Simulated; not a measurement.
# InGa5As5P (zincblende [001] superlattice): band gap by G0W0 on PBEsol

How far does one-shot GW move the PBEsol gap of InGa5As5P (zincblende [001] superlattice)?

Method: PBEsol, then G0W0 on it, plane waves, PAW.

### 1. The structure

The cell holds 12 atoms: 1 In, 1 P, 5 Ga and 5 As. Its edges and angles: a = 4.030 Å, b = 4.023 Å, c = 17.090 Å, α = 90.0°, β = 90.0°, γ = 90.0°. It derives from InP. Regions: InP, 2 atoms (1 In and 1 P); GaAs, 10 atoms (5 Ga and 5 As). The structure's axis is c.

The structure was relaxed with PBEsol. The runs that relaxed it are not among those shown.

The logs state that the PAW files were generated under PBE.

### 2. The PBEsol band structure

Levels along a band path and on the mesh show where this functional puts the band edges.

This step: DFT, PBEsol, plane waves, PAW; PAW set soft_1.

File input.yaml:

```yaml
crystal:
  lattice:
    - [4.0297510915, 0.0, 0.0]
    - [0.0, 4.0230831466, 0.0]
    - [0.0, 0.0, 17.0896678541]
  atoms:
    - { symbol: In, position: [0.0, 0.0, 0.051311497] }
    - { symbol: P, position: [0.5, 0.0, 0.1408201969] }
    - { symbol: Ga, position: [0.5, 0.5, 0.2165492488] }
    - { symbol: As, position: [0.0, 0.5, 0.2986497971] }
    - { symbol: Ga, position: [0.0, 0.0, 0.3808264573] }
    - { symbol: As, position: [0.5, 0.0, 0.4629574688] }
    - { symbol: Ga, position: [0.5, 0.5, 0.5452768029] }
    - { symbol: As, position: [0.0, 0.5, 0.6273725276] }
    - { symbol: Ga, position: [0.0, 0.0, 0.7097326253] }
    - { symbol: As, position: [0.5, 0.0, 0.7918639746] }
    - { symbol: Ga, position: [0.5, 0.5, 0.8743633287] }
    - { symbol: As, position: [0.0, 0.5, 0.9555952554] }
kpoints:
  mp_grid: { grid: [6, 6, 2] }
  band_path:
    path:
      - [[0.0, 0.0, 0.0], [0.5, 0.0, 0.0], [0.5, 0.5, 0.0], [0.0, 0.5, 0.0], [0.0, 0.0, 0.0], [0.0, 0.0, 0.5], [0.5, 0.0, 0.5], [0.5, 0.5, 0.5], [0.0, 0.5, 0.5], [0.0, 0.0, 0.5]]
      - [[0.5, 0.0, 0.0], [0.5, 0.0, 0.5]]
      - [[0.0, 0.5, 0.0], [0.0, 0.5, 0.5]]
      - [[0.5, 0.5, 0.0], [0.5, 0.5, 0.5]]
    npoints: 10
hamiltonian:
  xc: pbesol
  pseudopotentials: { kind: paw, paw: { folder: soft_1 }, xc_functional: pbe }
scf:
  occupations: { method: fermi_dirac, width: 0.02 }
  n_extra_bands: 8
output:
  eigenvalues: true
  write_density: true
  write_potential: true
  elf: true
  volumetric_format: npy
```

Command:

```bash
> dft run input.yaml --threads 3 --pin off --max-ram 92160MiB --backend cuda --events-out ev --progress --plain --runs-dir out --devices 1 --max-vram 13GiB
```

Numbers of over 12 decimals in the logs are rounded to 6 here.

The program printed:

```text
scf.n_extra_bands = 8 over 79 filled bands (N_el = 158.0): the run solves 87 bands
GPUs: using 1 of 1 available (devices: 1).
Engine: dft, x86_64-unknown-linux-gnu
Pseudopotentials: kind: paw
Pseudopotential: In, paw, valence charge 13, recommended cutoff 420 eV (normal), soft_1/In.paw
Pseudopotential: P, paw, valence charge 5, recommended cutoff 420 eV (normal), soft_1/P.paw
Pseudopotential: Ga, paw, valence charge 13, recommended cutoff 420 eV (normal), soft_1/Ga.paw
Pseudopotential: As, paw, valence charge 15, recommended cutoff 420 eV (normal), soft_1/As.paw
Functional definition: PBEsol
  exchange = pbesol_x
  correlation = pbesol_c
device memory: the entry about to start is reckoned to put 6.3 GiB on a device that reports 55.0 GiB free (of which the cap on the GPU budget leaves the run 13.0 GiB)
GPU FFT provider: cuFFT
GPU libraries: cuBLAS 13.8.2, cuFFT 12.4.0, cuSOLVER 12.3.4
Crystal: 12 atoms, lattice volume = 277.058 Å³
Basis set: ecut = 420 eV, 5449 PW (Γ)
Bands: 87, of which v1, the nominal top of the filled ones, is band 79 counted from 1 (78 counted from 0)
Symmetry: 4 space group operations
Space group: Pmm2 (ITA 25), of the structure as read, at distance tolerance 6.5e-5 Å
k-points: 32 of 72
Non-local potential: In, projectors of the file, l = 0: 2, l = 1: 2, l = 2: 2, l = 3: 1
Non-local potential: P, projectors of the file, l = 0: 2, l = 1: 2, l = 2: 1
Non-local potential: Ga, projectors of the file, l = 0: 2, l = 1: 2, l = 2: 3, l = 3: 1
Non-local potential: As, projectors of the file, l = 0: 2, l = 1: 2, l = 2: 3, l = 3: 1
PAW form: soft (Blöchl's): semilocal exchange-correlation on the pseudo side does not see the compensation charge
PAW frozen core: In, regenerated for the run's functional, and the local potential with it (the file was generated under x = pbe(κ = 0.804, μ = 0.219515), c = pbe(β = 0.066725))
PAW frozen core: P, regenerated for the run's functional, and the local potential with it (the file was generated under x = pbe(κ = 0.804, μ = 0.219515), c = pbe(β = 0.066725))
PAW frozen core: Ga, regenerated for the run's functional, and the local potential with it (the file was generated under x = pbe(κ = 0.804, μ = 0.219515), c = pbe(β = 0.066725))
PAW frozen core: As, regenerated for the run's functional, and the local potential with it (the file was generated under x = pbe(κ = 0.804, μ = 0.219515), c = pbe(β = 0.066725))
PAW one-centre angular grid: In, 590 points (default); XC on 64 Gauss nodes
PAW one-centre angular grid: P, 110 points (default); XC on 64 Gauss nodes
PAW one-centre angular grid: Ga, 590 points (default); XC on 64 Gauss nodes
PAW one-centre angular grid: As, 590 points (default); XC on 64 Gauss nodes
Initial density: superposition of atomic densities (chi_scale 0.1, normalization cell, long waves kept (reshape's long-wave potential 0.53 eV rms))
Initial wavefunctions: pseudopotential atomic-orbital guess
GPU buffer pool allocated for 87480 grid points (all kernels)
GPU transforms: local potential and band sums: pruned to the plane-wave sphere, on 27×27×120
Functional: x = pbesol(κ = 0.804, μ = 0.123457), c = pbesol(β = 0.046)
SCF iter   1: F=—  HF=-49051.213129 eV  |F-HF|=—  |Δ(HF+E_count)|=         —  Δρ=4.10e-2  dr2=5.45e0  ethr=3.10e-3  ⟨swp⟩=6.6  Hψ=11725  notcnv=0
preconditioner: auto → Resta (q_TF=auto, 2.485 Å⁻¹)  ε∞=4.1  [insulator: Δε(μ)=0.132 eV  Ē_g=13.195 eV  σ=0.020 eV  W_gap=0.93  n_scr=84 (ndim 8)  ℏωp=23.2 eV  f_vac=0.001  D(μ)=0.10/eV (n_scr^D=0)  ε∞_Penn≈4.1]
SCF iter   2: F=—  HF=-49050.438511 eV  |F-HF|=—  |Δ(HF+E_count)|=   7.75e-1  Δρ=2.31e-2  dr2=1.10e0  ethr=3.10e-3  ⟨swp⟩=2.2  Hψ=3574  notcnv=0  defer=86
SCF iter   3: F=—  HF=-49050.234211 eV  |F-HF|=—  |Δ(HF+E_count)|=   2.04e-1  Δρ=9.34e-3  dr2=2.86e-1  ethr=6.95e-4  ⟨swp⟩=2.5  Hψ=3382  notcnv=0  defer=92
SCF iter   4: F=—  HF=-49050.187712 eV  |F-HF|=—  |Δ(HF+E_count)|=   4.65e-2  Δρ=1.83e-3  dr2=1.49e-2  ethr=1.81e-4  ⟨swp⟩=3.3  Hψ=4213  notcnv=0  defer=92
SCF iter   5: F=—  HF=-49050.188168 eV  |F-HF|=—  |Δ(HF+E_count)|=   4.56e-4  Δρ=1.10e-3  dr2=3.48e-3  ethr=9.44e-6  ⟨swp⟩=3.0  Hψ=5769  notcnv=0  defer=84
SCF iter   6: F=—  HF=-49050.188276 eV  |F-HF|=—  |Δ(HF+E_count)|=   1.08e-4  Δρ=4.08e-4  dr2=8.18e-4  ethr=2.20e-6  ⟨swp⟩=2.1  Hψ=4995  notcnv=0  defer=84
SCF iter   7: F=—  HF=-49050.188435 eV  |F-HF|=—  |Δ(HF+E_count)|=   1.58e-4  Δρ=1.08e-4  dr2=5.21e-5  ethr=5.18e-7  ⟨swp⟩=2.0  Hψ=5229  notcnv=0  defer=84
SCF iter   8: F=—  HF=-49050.188829 eV  |F-HF|=—  |Δ(HF+E_count)|=   3.94e-4  Δρ=4.55e-5  dr2=5.61e-6  ethr=3.30e-8  ⟨swp⟩=2.0  Hψ=5279  notcnv=0  defer=84
SCF iter   9: F=—  HF=-49050.188839 eV  |F-HF|=—  |Δ(HF+E_count)|=   9.67e-6  Δρ=1.29e-5  dr2=5.26e-7  ethr=3.55e-9  ⟨swp⟩=2.0  Hψ=5252  notcnv=0  defer=84
SCF iter  10: F=—  HF=-49050.188840 eV  |F-HF|=—  |Δ(HF+E_count)|=   5.95e-7  Δρ=4.45e-6  dr2=1.76e-7  ethr=6.33e-11  ⟨swp⟩=10.5  Hψ=11094  notcnv=0
SCF iter  11: F=-49050.188840 eV  HF=-49050.188840 eV  |F-HF|=3.19e-9  |Δ(HF+E_count)|=   1.16e-8  Δρ=1.90e-6  dr2=1.51e-8  ethr=6.33e-11  ⟨swp⟩=3.0  Hψ=7132  notcnv=0
SCF 1 converged in 11 iterations: F = -49050.188840 eV  dr2 = 1.51e-8
  greatest PAW one-centre occupation: 0.999 electrons in one spin orbital (limit 2), on the As atom at site 7 (counted from 0), in its partial waves of l = 2
device memory: the entry about to start is reckoned to put 5.2 GiB on a device that reports 54.1 GiB free (of which the cap on the GPU budget leaves the run 13.0 GiB)
NSCF: frozen V_eff on 124 k-points
SCF converged after 11 iterations
Free energy (F): -49050.188840 eV
Harris-Foulkes:  -49050.188840 eV  (|F-HF|=3.19e-9)
Internal energy: -49050.188837 eV  (E = F + TS)
E sigma→0 (E₀):  -49050.188838 eV
Entropy (-TS):   -0.000003 eV (-0.000 meV/atom)
Fermi energy:    7.843201 eV
--- Per-component energies (eV) ---
  E_band       = -1681.509137
  E_kinetic    = 1336.743865
  E_local      = -21448.196875  (includes V_loc(G=0)·N_el)
  E_nonlocal   = -2059.286840
  E_hartree    = 12088.232280
  E_xc         = -877.834693
  E_vxc        = -799.606567  (∫ρ·V_xc dr)
  E_paw        = -24297.896204  (= ΣΔE_a)
  E_vpaw       = -2887.625749  (= ΣTr[D̂ρ^β])
  E_aug_tail   = -0.000882  (compensation charges beyond the density's cutoff)
  E_ewald      = -13801.378533
  E_core_change = 9.429046  (= ΣΔE_core)
  E_smearing   = -0.000003  (= −TS)
  E_closure    = 0.000000  (closes the sum)
  Σ components = -49050.188840   (vs F -49050.188840, Δ=0.00e0)
--- Band table (eV; the first three rows and the last of 32) ---
  k-point 0: bands = [... 75 lower, 6.8316, 7.5611, 7.6009, 7.6755, 8.0100, 8.9279, 9.0799, 9.1851, ... 4 higher]
  k-point 1: bands = [... 75 lower, 7.2101, 7.2281, 7.3330, 7.4763, 8.8552, 8.9430, 9.1503, 9.2449, ... 4 higher]
  k-point 2: bands = [... 75 lower, 6.7387, 6.7959, 6.9855, 7.4855, 9.2451, 9.3590, 9.5845, 9.6603, ... 4 higher]
  k-point 31: bands = [... 75 lower, 4.7960, 4.8060, 4.8239, 4.8485, 9.3403, 9.5285, 9.5599, 9.6445, ... 4 higher]
```

It took 21 s on 1 × NVIDIA H100 80GB HBM3 (shared by 6 runs) with 3 threads of AMD EPYC 7R13 (Zen 3), shared host; peak memory 1.2 GiB.

In the SCF lines HF is the Harris–Foulkes energy and dr2 the Hartree energy of the density residual, in eV; the loop may stop once dr2 is under the threshold and the program's other checks hold. Hψ counts applications of the Hamiltonian.

This step gave:

* filled bands: 79
* gap: 0.3345 eV
* valence top at: Γ
* conduction bottom at: Γ
* least direct gap: 0.3345 eV

Over mesh and path the gap is 0.335 eV, direct, at k = Γ.

The electronic bands at the labelled points (eV, zero at the top of the highest nominally filled band):

| point | band 76 | band 77 | band 78 | band 79 | band 80 | band 81 | band 82 | band 83 |
| --- | --- | --- | --- | --- | --- | --- | --- | --- |
| Γ | -0.84 | -0.11 | -0.07 | 0.00 | 0.33 | 1.25 | 1.40 | 1.51 |
| halfway | -0.89 | -0.85 | -0.77 | -0.23 | 1.34 | 1.47 | 1.78 | 2.01 |
| X | -1.27 | -1.24 | -1.23 | -0.57 | 1.35 | 1.46 | 1.51 | 1.68 |
| halfway | -2.01 | -1.99 | -1.98 | -1.87 | 2.20 | 2.24 | 2.32 | 2.39 |
| S | -2.74 | -2.72 | -2.65 | -2.62 | 1.24 | 1.41 | 1.54 | 1.67 |
| halfway | -2.02 | -2.00 | -1.94 | -1.94 | 2.14 | 2.27 | 2.34 | 2.36 |
| Y | -1.26 | -1.25 | -1.23 | -1.12 | 1.40 | 1.46 | 1.48 | 1.70 |
| halfway | -0.92 | -0.92 | -0.81 | -0.35 | 1.34 | 1.52 | 1.82 | 2.06 |
| Γ | -0.84 | -0.11 | -0.07 | 0.00 | 0.33 | 1.25 | 1.40 | 1.51 |
| halfway | -0.65 | -0.64 | -0.16 | -0.08 | 0.83 | 1.24 | 1.35 | 1.63 |
| Z | -0.47 | -0.45 | -0.34 | -0.20 | 1.18 | 1.27 | 1.47 | 1.57 |
| halfway | -0.96 | -0.88 | -0.60 | -0.30 | 1.40 | 1.58 | 1.85 | 1.98 |
| U | -1.23 | -1.19 | -1.16 | -0.57 | 0.84 | 0.96 | 2.00 | 2.29 |
| halfway | -2.21 | -2.00 | -1.95 | -1.94 | 1.99 | 2.06 | 2.16 | 2.22 |
| R | -2.88 | -2.87 | -2.85 | -2.83 | 1.66 | 1.85 | 1.88 | 1.97 |
| halfway | -2.19 | -2.14 | -1.95 | -1.95 | 1.95 | 2.07 | 2.18 | 2.22 |
| T | -1.23 | -1.18 | -1.18 | -1.11 | 0.81 | 0.97 | 2.21 | 2.27 |
| halfway | -0.96 | -0.85 | -0.57 | -0.50 | 1.49 | 1.56 | 1.87 | 1.98 |
| Z | -0.47 | -0.45 | -0.34 | -0.20 | 1.18 | 1.27 | 1.47 | 1.57 |
| jump to X | -1.27 | -1.24 | -1.23 | -0.57 | 1.35 | 1.46 | 1.51 | 1.68 |
| halfway | -1.27 | -1.24 | -1.23 | -0.57 | 1.02 | 1.15 | 1.80 | 2.07 |
| U | -1.23 | -1.19 | -1.16 | -0.57 | 0.84 | 0.96 | 2.00 | 2.29 |
| jump to Y | -1.26 | -1.25 | -1.23 | -1.12 | 1.40 | 1.46 | 1.48 | 1.70 |
| halfway | -1.27 | -1.25 | -1.23 | -1.11 | 1.00 | 1.16 | 1.88 | 2.05 |
| T | -1.23 | -1.18 | -1.18 | -1.11 | 0.81 | 0.97 | 2.21 | 2.27 |
| jump to S | -2.74 | -2.72 | -2.65 | -2.62 | 1.24 | 1.41 | 1.54 | 1.67 |

Electrostatic potential energy in the ca plane at fractional y = 0.000, with atoms of In and P and Ga and As within 0.2 Å of it. With pseudopotentials it is smooth inside the atoms' cores, unlike the true potential.

Values in eV, 6 rows by 16 columns, each cell a mean:
```
-22 -16   9  12  11   6  13   7  11  11   5  17   5  11  12   8
  1   0  -3  10  11   7   2  -3   8  11   9   3  -3   4  11  10
 10  -7 -29   5  11  11   1  15   1  11  11   6  11   1  11  11
  9  -4 -26   6  11  11   2   6   2  11  11   6   4   0  11  11
 -5  -3   4  11  11   5   2   1  10  11   7   2   1   7  12  10
-25 -20   9  12  11   9  19   7  11  11   5  25   5  11  12   8
```
Columns run along c (17.1 Å; values clipped at the 3rd and 97th percentile), rows up along a (4.0 Å). Atoms in or near the plane, at fractional coordinates: In at (0.05, 0.00), P at (0.14, 0.50), Ga at (0.38, 0.00), As at (0.46, 0.50), Ga at (0.71, 0.00), As at (0.79, 0.50).

Valence density in the ca plane at fractional y = 0.000, with atoms of In and P and Ga and As within 0.2 Å of it. It is the smooth field of the valence electrons, not physical close to the nuclei.

Values in e/Å³, 6 rows by 16 columns, each cell a mean:
```
 3  2  0  0  0  2  6  0  0  0  0  7  0  0  0  0
 0  1  0  0  0  0  0  1  0  0  0  0  1  0  0  0
 0  0  0  0  0  0  1 15  1  0  0  0 13  3  0  0
 0  0  1  0  0  0  1  8  0  0  0  0  7  2  0  0
 1  1  0  0  0  0  1  0  0  0  0  1  0  0  0  0
 5  3  0  0  0  3 12  0  0  0  1 14  0  0  0  0
```
Columns run along c (17.1 Å), rows up along a (4.0 Å). Atoms in or near the plane, at fractional coordinates: In at (0.05, 0.00), P at (0.14, 0.50), Ga at (0.38, 0.00), As at (0.46, 0.50), Ga at (0.71, 0.00), As at (0.79, 0.50).

[end of part 1 of 2]

[Paths, hosts, dates, memory and timing lines, banners, echoed tables and standing remarks are left out of the program output.]

[Logs are printed without paths, hosts, clocks, repeated set-up lines and the standing remarks that a program may print on its own settings, such as how far it seeks lower states.]

[Runs of the session that timed out or met a known fault of the program may be left out.]

[Cells called generated may have been cut or substituted from an entry of the Crystallography Open Database or the Materials Project.]

[Hosts, paths, dates, database ids (printed as entryN), source tags and the programs' standing remarks are cut or masked in the printed files.]

[Where an RPA ε∞ is given, it is that of the G0W0 mesh and is not shown converged in it. Names of k-points follow the symmetry that the program found, which can be lower than the space group named. Band edges on a path are those of the sampled points; other points can move an edge, and change direct to indirect where valleys lie close.]

[Hybrid gaps are those of their k-mesh and are not shown converged in it.]
